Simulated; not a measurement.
## Simulated STM of Ta(110)-(rectangular two-atom cell)-O, hollow site

Wanted: filled- and empty-state images of Ta(110)-(rectangular two-atom cell)-O, hollow site.

Calculated with an electronic-structure code; plane-wave DFT, LDA, built-in PAW, in the first sound run; inputs show where later runs differ.

## Step 1: The structure

The cell holds 9 atoms: 8 Ta and 1 O. Its edges and angles: a = 4.681 Å, b = 3.310 Å, c = 25.827 Å, α = 90.0°, β = 90.0°, γ = 90.0°. Vacuum lies along c.

As a file:

```cif
data_structure
_symmetry_space_group_name_H-M 'P 1'
_symmetry_Int_Tables_number 1
_cell_length_a 4.6810
_cell_length_b 3.3100
_cell_length_c 25.8269
_cell_angle_alpha 90.000
_cell_angle_beta 90.000
_cell_angle_gamma 90.000
_cell_volume 400.17
loop_
_atom_site_label
_atom_site_type_symbol
_atom_site_fract_x
_atom_site_fract_y
_atom_site_fract_z
_atom_site_occupancy
Ta1 Ta 0.00000 0.00000 0.32911 1
Ta2 Ta 0.50000 0.50000 0.32911 1
Ta3 Ta 0.00000 0.50000 0.41974 1
Ta4 Ta 0.50000 0.00000 0.41974 1
Ta5 Ta 0.00000 0.00000 0.51036 1
Ta6 Ta 0.50000 0.50000 0.51036 1
Ta7 Ta 0.00000 0.50000 0.60098 1
Ta8 Ta 0.50000 0.00000 0.60098 1
O9 O 0.84000 0.00000 0.67089 1
```

## Step 2: Relaxation

The structure is relaxed first, because levels and dipoles at a surface follow the positions of the outer atoms.

Input file input.yaml:

```yaml
crystal:
  lattice:
    - [4.6810468915, 0.0, 0.0]
    - [0.0, 3.31, 0.0]
    - [0.0, 0.0, 25.826932816]
  atoms:
    - { symbol: Ta, position: [0.0, 0.0, 0.3291137999] }
    - { symbol: Ta, position: [0.5, 0.5, 0.3291137999] }
    - { symbol: Ta, position: [0.0, 0.5, 0.4197371605] }
    - { symbol: Ta, position: [0.5, 0.0, 0.4197371605] }
    - { symbol: Ta, position: [0.0, 0.0, 0.5103605211] }
    - { symbol: Ta, position: [0.5, 0.5, 0.5103605211] }
    - { symbol: Ta, position: [0.0, 0.5, 0.6009838817] }
    - { symbol: Ta, position: [0.5, 0.0, 0.6009838817] }
    - { symbol: O, position: [0.84, 0.0, 0.6708862001] }
kpoints:
  mp_grid: { grid: [6, 8, 1] }
hamiltonian:
  xc: lda
scf:
  occupations: { method: fermi_dirac, width: 0.1 }
  convergence: { dr2_threshold: 1.0e-08 }
efield:
  axis: 3
  dipole_correction: true
  ramp_position: 0.97
  ramp_width: 0.06
relax:
  f_tol: 0.015
  max_steps: 90
  constraints: [{ sites: [0, 1, 2, 3] }]
output:
  write_potential: true
  write_density: true
  volumetric_format: npy
```

Started as:

```sh
$ dft run input.yaml --threads 4 --pin off --max-ram 6144MiB --backend cpu --events-out ev --progress --plain --runs-dir out
```

Numbers of over 12 decimals in the logs are rounded to 6 here.

What it wrote:

```text
Engine: dft, x86_64-unknown-linux-gnu
Pseudopotentials: kind: paw
Pseudopotential: Ta, paw, valence charge 13, recommended cutoff 420 eV (normal), Ta.paw
Pseudopotential: O, paw, valence charge 6, recommended cutoff 420 eV (normal), O.paw
Functional definition: SPW92
  exchange = slater_x
  correlation = pw_c
Crystal: 9 atoms, lattice volume = 400.169 Å³
Basis set: ecut = 420 eV, 7883 PW (Γ)
Bands: 66, of which v1, the nominal top of the filled ones, is band 55 counted from 1 (54 counted from 0)
Symmetry: 2 space group operations
Space group: Pm (ITA 6), of the structure as read, at distance tolerance 7.4e-5 Å
k-points: 20 of 48 (time reversal used)
Non-local potential: Ta, projectors of the file, l = 0: 3, l = 1: 2, l = 2: 2, l = 3: 1
Non-local potential: O, projectors of the file, l = 0: 2, l = 1: 2, l = 2: 1
PAW form: soft (Blöchl's): semilocal exchange-correlation on the pseudo side does not see the compensation charge
PAW frozen core: Ta, regenerated for the run's functional, and the local potential with it (the file was generated under x = pbe(κ = 0.804, μ = 0.219515), c = pbe(β = 0.066725))
PAW frozen core: O, regenerated for the run's functional, and the local potential with it (the file was generated under x = pbe(κ = 0.804, μ = 0.219515), c = pbe(β = 0.066725))
PAW one-centre angular grid: Ta, 590 points (default); XC on 64 Gauss nodes
PAW one-centre angular grid: O, 110 points (default); XC on 64 Gauss nodes
Initial density: superposition of atomic densities (neutral atoms: chi_scale 0, normalization atom), corrected by the library's trained network
Initial wavefunctions: pseudopotential atomic-orbital guess
Functional: x = slater, c = lda
SCF iter   1: F=—  HF=-78010.625378 eV  |F-HF|=—  |Δ(HF+E_count)|=         —  Δρ=1.29e-2  dr2=6.87e0  ethr=1.77e-3  p=-0.192 e·Å  D=-8.67e-2 V/Å  ΔV_dip=2.24 eV  dr2_dipole=6.43e-1  V_vac-E_F(+/−)=7.71/5.47 eV  ⟨swp⟩=10.0  Hψ=6699  notcnv=0
efield: sawtooth ramp at fractional position 0.9700 (set: `efield.ramp_position`, or a place that a band, a saddle search or an elastic batch's reference lends), width 0.0600; the density the first Hamiltonian is built on has a dipole p = -0.192 e·Å; the dipole correction subtracts the counter field D = -8.67e-2 V/Å, which shifts the + side's vacuum level by +2.24 eV against the − side's; the planar-averaged density in the ramp window peaks in size at 2.0e-5 e/Å³
preconditioner: auto → LDOS  [metal: Δε(μ)=0.011 eV  Ē_g=4.343 eV  σ=0.100 eV  W_gap=0.03  n_scr=66 (ndim 8)  ℏωp=12.6 eV  f_vac=0.545  D(μ)=9.52/eV (n_scr^D=56)  β→1.0]
SCF iter   2: F=—  HF=-78010.421515 eV  |F-HF|=—  |Δ(HF+E_count)|=   2.04e-1  Δρ=5.31e-3  dr2=2.60e-1  ethr=1.77e-3  p=-0.218 e·Å  D=-9.85e-2 V/Å  ΔV_dip=2.54 eV  dr2_dipole=2.49e-2  V_vac-E_F(+/−)=7.51/4.96 eV  ⟨swp⟩=3.5  Hψ=2186  notcnv=0  defer=1
SCF iter   3: F=—  HF=-78010.401963 eV  |F-HF|=—  |Δ(HF+E_count)|=   1.96e-2  Δρ=1.97e-3  dr2=3.37e-2  ethr=2.36e-4  p=-0.212 e·Å  D=-9.58e-2 V/Å  ΔV_dip=2.47 eV  dr2_dipole=1.44e-3  V_vac-E_F(+/−)=7.50/5.03 eV  ⟨swp⟩=2.0  Hψ=1996  notcnv=0  defer=1
SCF iter   4: F=—  HF=-78010.398980 eV  |F-HF|=—  |Δ(HF+E_count)|=   2.98e-3  Δρ=2.73e-4  dr2=9.03e-4  ethr=3.06e-5  p=-0.213 e·Å  D=-9.65e-2 V/Å  ΔV_dip=2.49 eV  dr2_dipole=6.40e-5  V_vac-E_F(+/−)=7.50/5.00 eV  ⟨swp⟩=2.2  Hψ=1785  notcnv=0  defer=1
SCF iter   5: F=—  HF=-78010.398980 eV  |F-HF|=—  |Δ(HF+E_count)|=   1.30e-7  Δρ=1.17e-4  dr2=7.37e-5  ethr=8.20e-7  p=-0.214 e·Å  D=-9.68e-2 V/Å  ΔV_dip=2.50 eV  dr2_dipole=1.99e-6  V_vac-E_F(+/−)=7.49/4.99 eV  ⟨swp⟩=3.1  Hψ=2195  notcnv=0  defer=1
SCF iter   6: F=—  HF=-78010.398984 eV  |F-HF|=—  |Δ(HF+E_count)|=   4.01e-6  Δρ=2.52e-5  dr2=3.52e-6  ethr=6.70e-8  p=-0.214 e·Å  D=-9.68e-2 V/Å  ΔV_dip=2.50 eV  dr2_dipole=2.71e-9  V_vac-E_F(+/−)=7.49/4.99 eV  ⟨swp⟩=2.0  Hψ=1797  notcnv=0  defer=1
SCF iter   7: F=—  HF=-78010.399155 eV  |F-HF|=—  |Δ(HF+E_count)|=   1.71e-4  Δρ=8.07e-6  dr2=4.87e-7  ethr=3.20e-9  p=-0.214 e·Å  D=-9.68e-2 V/Å  ΔV_dip=2.50 eV  dr2_dipole=6.41e-8  V_vac-E_F(+/−)=7.49/4.99 eV  ⟨swp⟩=3.4  Hψ=2736  notcnv=0  defer=1
SCF iter   8: F=—  HF=-78010.399155 eV  |F-HF|=—  |Δ(HF+E_count)|=   1.86e-7  Δρ=1.88e-6  dr2=3.43e-8  ethr=4.42e-10  p=-0.214 e·Å  D=-9.68e-2 V/Å  ΔV_dip=2.50 eV  dr2_dipole=4.72e-9  V_vac-E_F(+/−)=7.49/4.99 eV  ⟨swp⟩=2.5  Hψ=2181  notcnv=0  defer=1
SCF iter   9: F=-78010.399155 eV  HF=-78010.399155 eV  |F-HF|=1.76e-9  |Δ(HF+E_count)|=   2.85e-8  Δρ=6.46e-7  dr2=2.44e-9  ethr=9.09e-12  p=-0.214 e·Å  D=-9.68e-2 V/Å  ΔV_dip=2.50 eV  dr2_dipole=3.62e-10  V_vac-E_F(+/−)=7.49/4.99 eV  ⟨swp⟩=11.8  Hψ=10400  notcnv=0
SCF 1 converged in 9 iterations: F = -78010.399155 eV  dr2 = 2.44e-9
  greatest PAW one-centre occupation: 1.000 electrons in one spin orbital (limit 2), on the Ta atom at site 2 (counted from 0), in its partial waves of l = 0
relax step   1: F+E_penalty+E_count = -78010.39915530 eV  Δ(F+E_penalty+E_count) = +0.000e0 eV  max|allowed force component| = 5.815e0 eV/Å  Δτ_max = 0.0000 Å  (9 SCF iters, accepted)
Initial density: handed on by an earlier stage of this run
Initial wavefunctions: those handed on with the density
iter 1 solved again at ethr=4.65e-4 eV; its pass at ethr=3.10e-3 eV (dr2=5.11e-1 eV) is discarded
SCF iter   1: F=—  HF=-78011.889320 eV  |F-HF|=—  |Δ(HF+E_count)|=         —  Δρ=9.23e-3  dr2=4.75e-1  ethr=4.65e-4  p=-0.214 e·Å  D=-9.68e-2 V/Å  ΔV_dip=2.50 eV  dr2_dipole=9.40e-2  V_vac-E_F(+/−)=7.46/4.96 eV  ⟨swp⟩=2.0  Hψ=4882  notcnv=0  defer=1
efield: sawtooth ramp at fractional position 0.9700 (set: `efield.ramp_position`, or a place that a band, a saddle search or an elastic batch's reference lends), width 0.0600; the density the first Hamiltonian is built on has a dipole p = -0.214 e·Å; the dipole correction subtracts the counter field D = -9.68e-2 V/Å, which shifts the + side's vacuum level by +2.50 eV against the − side's; the planar-averaged density in the ramp window peaks in size at 9.1e-6 e/Å³
preconditioner: auto → LDOS  [metal: Δε(μ)=0.038 eV  Ē_g=4.545 eV  σ=0.100 eV  W_gap=0.09  n_scr=66 (ndim 8)  ℏωp=12.6 eV  f_vac=0.550  D(μ)=10.15/eV (n_scr^D=60)  β→1.0]
SCF iter   2: F=—  HF=-78011.818522 eV  |F-HF|=—  |Δ(HF+E_count)|=   7.08e-2  Δρ=5.59e-3  dr2=1.15e-1  ethr=4.32e-4  p=-0.114 e·Å  D=-5.14e-2 V/Å  ΔV_dip=1.33 eV  dr2_dipole=4.46e-3  V_vac-E_F(+/−)=6.32/4.99 eV  ⟨swp⟩=3.1  Hψ=2429  notcnv=0  defer=1
[...]
SCF 3 converged in 9 iterations: F = -78012.631281 eV  dr2 = 2.33e-9
relax step   3: F+E_penalty+E_count = -78012.63128114 eV  Δ(F+E_penalty+E_count) = -8.347e-1 eV  max|allowed force component| = 2.224e0 eV/Å  Δτ_max = 0.1948 Å  (9 SCF iters, accepted)
[... from here on, the SCF cycles and remarks between the steps are left out ...]
relax step   4: F+E_penalty+E_count = -78012.94913163 eV  Δ(F+E_penalty+E_count) = -3.179e-1 eV  max|allowed force component| = 7.480e-1 eV/Å  Δτ_max = 0.1917 Å  (9 SCF iters, accepted)
relax step   5: F+E_penalty+E_count = -78013.12742221 eV  Δ(F+E_penalty+E_count) = -1.783e-1 eV  max|allowed force component| = 3.739e-1 eV/Å  Δτ_max = 0.2000 Å  (10 SCF iters, accepted)
relax step   6: F+E_penalty+E_count = -78013.16180221 eV  Δ(F+E_penalty+E_count) = -3.438e-2 eV  max|allowed force component| = 1.323e-1 eV/Å  Δτ_max = 0.1193 Å  (9 SCF iters, accepted)
relax step   7: F+E_penalty+E_count = -78013.16217149 eV  Δ(F+E_penalty+E_count) = -3.693e-4 eV  max|allowed force component| = 1.270e-1 eV/Å  Δτ_max = 0.0649 Å  (8 SCF iters, accepted)
relax step   8: F+E_penalty+E_count = -78013.16430521 eV  Δ(F+E_penalty+E_count) = -2.134e-3 eV  max|allowed force component| = 2.359e-2 eV/Å  Δτ_max = 0.0271 Å  (7 SCF iters, accepted)
relax step   9: F+E_penalty+E_count = -78013.16440251 eV  Δ(F+E_penalty+E_count) = -9.730e-5 eV  max|allowed force component| = 3.389e-2 eV/Å  Δτ_max = 0.0138 Å  (7 SCF iters, accepted)
relax step  10: F+E_penalty+E_count = -78013.16441095 eV  Δ(F+E_penalty+E_count) = -8.437e-6 eV  max|allowed force component| = 3.196e-2 eV/Å  Δτ_max = 0.0043 Å  (6 SCF iters, accepted)
relax step  11: F+E_penalty+E_count = -78013.16443409 eV  Δ(F+E_penalty+E_count) = -2.314e-5 eV  max|allowed force component| = 1.929e-2 eV/Å  Δτ_max = 0.0045 Å  (6 SCF iters, accepted)
SCF iter   1: F=—  HF=-78013.164317 eV  |F-HF|=—  |Δ(HF+E_count)|=         —  Δρ=1.07e-4  dr2=7.35e-5  ethr=6.38e-7  p=0.012 e·Å  D=5.33e-3 V/Å  ΔV_dip=-0.14 eV  dr2_dipole=2.48e-8  V_vac-E_F(+/−)=4.90/5.03 eV  ⟨swp⟩=2.2  Hψ=2195  notcnv=0  defer=2
efield: sawtooth ramp at fractional position 0.9700 (set: `efield.ramp_position`, or a place that a band, a saddle search or an elastic batch's reference lends), width 0.0600; the density the first Hamiltonian is built on has a dipole p = 0.012 e·Å; the dipole correction subtracts the counter field D = 5.33e-3 V/Å, which shifts the + side's vacuum level by -0.14 eV against the − side's; the planar-averaged density in the ramp window peaks in size at 2.7e-6 e/Å³
preconditioner: auto → LDOS  [metal: Δε(μ)=0.022 eV  Ē_g=4.949 eV  σ=0.100 eV  W_gap=0.05  n_scr=66 (ndim 8)  ℏωp=12.6 eV  f_vac=0.568  D(μ)=9.19/eV (n_scr^D=56)  β→1.0]
SCF iter   2: F=—  HF=-78013.164301 eV  |F-HF|=—  |Δ(HF+E_count)|=   1.62e-5  Δρ=3.24e-5  dr2=6.22e-6  ethr=6.68e-8  p=0.012 e·Å  D=5.37e-3 V/Å  ΔV_dip=-0.14 eV  dr2_dipole=2.30e-7  V_vac-E_F(+/−)=4.90/5.03 eV  ⟨swp⟩=2.0  Hψ=1989  notcnv=0  defer=2
SCF iter   3: F=—  HF=-78013.164472 eV  |F-HF|=—  |Δ(HF+E_count)|=   1.70e-4  Δρ=1.37e-5  dr2=1.79e-6  ethr=5.66e-9  p=0.012 e·Å  D=5.36e-3 V/Å  ΔV_dip=-0.14 eV  dr2_dipole=1.38e-8  V_vac-E_F(+/−)=4.90/5.03 eV  ⟨swp⟩=3.0  Hψ=2729  notcnv=0  defer=2
SCF iter   4: F=—  HF=-78013.164472 eV  |F-HF|=—  |Δ(HF+E_count)|=   1.55e-7  Δρ=4.56e-6  dr2=1.70e-7  ethr=1.63e-9  p=0.012 e·Å  D=5.37e-3 V/Å  ΔV_dip=-0.14 eV  dr2_dipole=8.85e-10  V_vac-E_F(+/−)=4.90/5.03 eV  ⟨swp⟩=2.0  Hψ=2276  notcnv=0  defer=2
SCF iter   5: F=-78013.164472 eV  HF=-78013.164472 eV  |F-HF|=4.09e-9  |Δ(HF+E_count)|=   1.46e-8  Δρ=1.05e-6  dr2=9.93e-9  ethr=9.09e-12  p=0.012 e·Å  D=5.37e-3 V/Å  ΔV_dip=-0.14 eV  dr2_dipole=2.92e-13  V_vac-E_F(+/−)=4.90/5.03 eV  ⟨swp⟩=9.9  Hψ=10973  notcnv=0
SCF 12 converged in 5 iterations: F = -78013.164472 eV  dr2 = 9.93e-9
relax step  12: F+E_penalty+E_count = -78013.16447156 eV  Δ(F+E_penalty+E_count) = -3.746e-5 eV  max|allowed force component| = 6.933e-4 eV/Å  Δτ_max = 0.0021 Å  (5 SCF iters, accepted)
NSCF: frozen V_eff on 20 k-points
the band table was solved once a step of the walk had ended and its energy, with any forces and stress, was formed, with the checks that follow a solve (6358 applications of the Hamiltonian). They found nothing against the state; the energy, forces and stress were not computed again (output.eigenvalues in the input reference)
WARN: The output density's exchange-correlation potential varies sharply where the density is thin. Do not read a vacuum level from v_tot or v_xc, or from such a field of the output density. On a cell that repeats whose density bears no net charge and no dipole along the vacuum's axis use v_es (v_loc + v_h of the components); under efield.dipole_correction with no amplitude use v_es + v_field, which holds any externa [...]
SCF converged after 5 iterations
Free energy (F): -78013.164472 eV
Harris-Foulkes:  -78013.164472 eV  (|F-HF|=4.09e-9)
Internal energy: -78012.858023 eV  (E = F + TS)
E sigma→0 (E₀):  -78013.011247 eV
Entropy (-TS):   -0.306449 eV (-34.050 meV/atom)
Fermi energy:    3.805169 eV
Dipole field:    D = 0.005368 V/Å  (p = 0.011871 e·Å, saw-weighted, corrected)
Work function:   Φ+ = 4.8957 eV   Φ− = 5.0343 eV
Levels:          The Fermi level and band energies are counted from a zero that moves with the ramp; work functions are not
--- Per-component energies (eV) ---
  E_band       = -2429.734400
  E_kinetic    = 3099.912243
  E_local      = -128128.572406  (includes V_loc(G=0)·N_el)
  E_nonlocal   = 215.810495
  E_hartree    = 62541.057992
  E_xc         = -1801.913448
  E_vxc        = -1719.007570  (∫ρ·V_xc dr)
  E_paw        = -65338.021339  (= ΣΔE_a)
  E_vpaw       = -980.426402  (= ΣTr[D̂ρ^β])
  E_aug_tail   = 0.003621  (compensation charges beyond the density's cutoff)
  E_efield     = 0.000032  (sawtooth field / dipole correction)
  E_vefield    = 0.430973  (∫n·V_field dr)
  E_ewald      = 51396.696644
  E_core_change = 2.168144  (= ΣΔE_core)
  E_smearing   = -0.306449  (= −TS)
  E_closure    = -0.000000  (closes the sum)
  Σ components = -78013.164472   (vs F -78013.164472, Δ=0.00e0)
--- Forces (eV/Å), atoms counted from 1 ---
  atom   1  Ta    -0.02599494     0.00000000     0.93933084
  atom   2  Ta     0.05446776     0.00000000     0.88848774
  atom   3  Ta     0.05941370     0.00000000    -0.99478733
  atom   4  Ta    -0.08786467     0.00000000    -0.83234744
  atom   5  Ta    -0.00012540     0.00000000     0.00000167
  atom   6  Ta    -0.00011147     0.00000000    -0.00019502
  atom   7  Ta    -0.00029730     0.00000000    -0.00010555
  atom   8  Ta    -0.00018572     0.00000000     0.00002615
  atom   9  O      0.00069327     0.00000000     0.00027937
  max |Σ_I F_I| component: 6.90e-4 eV/Å
--- Band table (eV; the first three rows and the last of 20) ---
  k-point 0: bands = [... 51 lower, 3.4650, 4.0323, 4.2392, 4.4655, 4.5141, 4.7361, 4.8329, 5.1258, ... 7 higher]
  k-point 1: bands = [... 51 lower, 3.3812, 3.6634, 3.8354, 4.1822, 4.2240, 4.5669, 4.8770, 5.1819, ... 7 higher]
  k-point 2: bands = [... 51 lower, 3.0617, 3.1772, 3.4229, 3.6335, 3.9237, 4.1532, 4.8899, 4.9345, ... 7 higher]
  k-point 19: bands = [... 51 lower, 2.9546, 3.6703, 3.7719, 3.9205, 4.1334, 5.0996, 5.1665, 5.2999, ... 7 higher]
--- Relaxed structure (12 steps of the walk, 12 accepted, 0 SCFs on fresh bases) ---
  F+E_penalty+E_count = -78013.16447156 eV   max|allowed force component| = 6.933e-4 eV/Å
  atoms:
    - { symbol: Ta, position: [0.0, 0.0, 0.329114] }
    - { symbol: Ta, position: [0.5, 0.5, 0.329114] }
    - { symbol: Ta, position: [0.0, 0.5, 0.419737] }
    - { symbol: Ta, position: [0.5, 0.0, 0.419737] }
    - { symbol: Ta, position: [-0.00730048, 0.0, 0.506169] }
    - { symbol: Ta, position: [0.490754, 0.5, 0.506711] }
    - { symbol: Ta, position: [-0.045108, 0.5, 0.596967] }
    - { symbol: Ta, position: [0.460005, 0.0, 0.590214] }
    - { symbol: O, position: [0.804392, 0.0, 0.636818] }
```

Run time: 37 s. Hardware: 4 threads of AMD EPYC 9R45 (Zen 5), shared host; peak memory 1.1 GiB; 2.3 min of CPU time.

Step by step:

| step | energy less that of the first step (eV) | largest force component (eV/Å) |
| --- | --- | --- |
| 1 | 0.0000 | 5.8146 |
| 2 | -1.3974 | 4.6892 |
| 3 | -2.2321 | 2.2236 |
| 4 | -2.5500 | 0.7480 |
| 5 | -2.7283 | 0.3739 |
| 6 | -2.7626 | 0.1323 |
| 7 | -2.7630 | 0.1270 |
| 8 | -2.7651 | 0.0236 |
| 9 | -2.7652 | 0.0339 |
| 10 | -2.7653 | 0.0320 |
| 11 | -2.7653 | 0.0193 |
| 12 | -2.7653 | 0.0007 |

The run keeps the 2 symmetry operations that it works with, so distortions that break them were not tested.

The atoms that moved most (Å):

| atom | dx | dy | dz | length |
| --- | --- | --- | --- | --- |
| O9 | -0.167 | 0.000 | -0.880 | 0.896 |
| Ta8 | -0.187 | 0.000 | -0.278 | 0.335 |
| Ta7 | -0.211 | 0.000 | -0.104 | 0.235 |
| Ta5 | -0.034 | 0.000 | -0.108 | 0.114 |
| Ta6 | -0.043 | 0.000 | -0.094 | 0.104 |

This step gave:

```yaml
energy_at_zero_smearing: -78013.0112 eV
work_function_upper_face: 4.896 eV
work_function_lower_face: 5.034 eV
dipole_along_the_normal: 0.01187 e·Å
step_between_the_vacuum_levels: -0.1387 eV
```

The relaxation took 12 steps and lowered the energy by 2.8 eV; the largest force on the free atoms ends at 6.9e-4 eV/Å.

The work function of the upper face is 4.90 eV.

[end of part 1 of 3]

[Logs are printed without paths, hosts, clocks, repeated set-up lines and the standing remarks that a program may print on its own settings, such as how far it seeks lower states.]

[Hosts, paths, dates, database ids (printed as entryN), source tags and the programs' standing remarks are cut or masked in the printed files.]
